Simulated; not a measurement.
Computed results, one entry a study.

```cif
data_ysb
_symmetry_space_group_name_H-M 'P6_3/mmc'
_symmetry_Int_Tables_number 194
_cell_length_a 5.2154
_cell_length_b 5.2154
_cell_length_c 6.0441
_cell_angle_alpha 90.000
_cell_angle_beta 90.000
_cell_angle_gamma 120.000
_cell_volume 142.38
loop_
_atom_site_label
_atom_site_type_symbol
_atom_site_symmetry_multiplicity
_atom_site_Wyckoff_symbol
_atom_site_fract_x
_atom_site_fract_y
_atom_site_fract_z
_atom_site_occupancy
Y1 Y 2 d 0.33333 0.66667 0.75000 1
Sb1 Sb 2 c 0.33333 0.66667 0.25000 1
_calc_subject 'YSb (model cell, started as wurtzite): phonons and vibrational spectra'
_calc_method 'DFT PBEsol, scalar-relativistic, plane waves, PAW'
_calc_program 'unnamed code'
_calc_settings_of_one_run 'cutoff 420 eV, 10×10×6 k-mesh, 2×2×1 q-mesh, Methfessel-Paxton occupations, smearing width 0.15 eV'
_calc_cost '2 runs, 3 min in all on 4 threads of Intel Xeon 6975P-C (Granite Rapids), shared host (the runs of this entry)'
_calc_notes 'The structure was built from a prototype and need not be the compound’s stable phase. The q mesh is too sparse to interpolate, so only the solved wavevectors are given. The relaxed cell left the space group of the starting entry, even within 0.1 Å, so it may not be the phase that the entry, or a measurement on it, describes. With no gap, or one that is small against the smearing, the frequencies hang on the k mesh and the smearing, most of all near Kohn anomalies. Spin-orbit coupling is left out, which can matter for the heavy elements here. The starting cell was built on a prototype and not taken from a measurement, so the phase need not exist. These are harmonic frequencies at zero temperature: anharmonic shifts, linewidths and thermal expansion are left out.'
_calc_space_group_within_0p01_a 'P6_3/mmc'
_calc_volume_per_atom '35.6 Å³'
_calc_electronic_character 'no gap on this mesh'
_calc_highest_optical_mode_at_the_zone_centre_no_lo_to_term '182 cm⁻¹'
_calc_lowest_optical_zone_centre_mode '68.1 cm⁻¹'
_calc_lowest_mode_on_the_q_mesh_acoustic_modes_at_gamma_apart '10.0 cm⁻¹'
_calc_imaginary_modes_on_the_2x2x1_q_mesh 'none'
```

[Logs are printed without paths, hosts, clocks, repeated set-up lines and the standing remarks that a program may print on its own settings, such as how far it seeks lower states.]

[Hosts, paths, dates, database ids (printed as entryN), source tags and the programs' standing remarks are cut or masked in the printed files.]
